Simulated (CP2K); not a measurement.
Consider 2-methoxythiophene at its PBE geometry (Å).

```xyz
13

C    -2.3546   -0.0369    0.1462
O    -1.3578   -1.0692    0.0638
C    -0.0736   -0.6198   -0.0077
C     0.4393    0.6610   -0.0304
C     1.8656    0.6538   -0.1100
C     2.4031   -0.6080   -0.1444
S     1.1756   -1.8252   -0.0808
H    -3.3155   -0.5570    0.2097
H    -2.3297    0.6013   -0.7507
H    -2.2012    0.5818    1.0440
H    -0.1666    1.5617    0.0069
H     2.4698    1.5583   -0.1416
H     3.4457   -0.9019   -0.2051
```

Method: CP2K XAS_TDP, all-electron GAPW, PBEh(45%), aug-cc-pVDZ, TDA, GW2X-corrected core level, ZORA, spin–orbit coupling.

Question: Where do the S L₂,₃-edge lines lie, and how strong are they?

Leading lines: S7 169.03 eV. The leading line of an atom is its first one with 35 % of the strongest within 2.5 eV of its lowest line over the strength cut. Core ionisation energies at this level: S7 171.03/171.12/172.17 eV; the 2p½ level lies 1.09 eV above the 2p3/2 pair.

The first six lines of each atom computed with a strength over 0.0003:

```
              atom  energy (eV)  states  strength, one atom  above the computed threshold
S7 (bonded to 2 C)       167.31       2              0.0020                              
                         167.48       1              0.0010                              
                         167.78       2              0.0005                              
                         167.94       1              0.0010                              
                         168.40       1              0.0016                              
                         168.62       1              0.0021
```

Lines are vertical, at one geometry, with no vibrational structure. GW2X ionisation energies and lines can be off by 1 to 2 eV either way, and a good line position may hide errors that cancel. Rydberg lines, and the discretised continuum above threshold, depend on the basis and the box.

Run time: 46 s on 2 threads of Arm Neoverse V1, shared host (CP2K, core-level spectrum, PBEh(45%), all-electron, C5H6OS, 13 atoms, basis aug-cc-pVDZ).

[Banner, clock and machine lines of the logs are left out without a mark of their own.]

[Logs are printed without paths, hosts, clocks, repeated set-up lines and the standing remarks that a program may print on its own settings, such as how far it seeks lower states.]

[Hosts, paths, dates, database ids (printed as entryN), source tags and the programs' standing remarks are cut or masked in the printed files.]
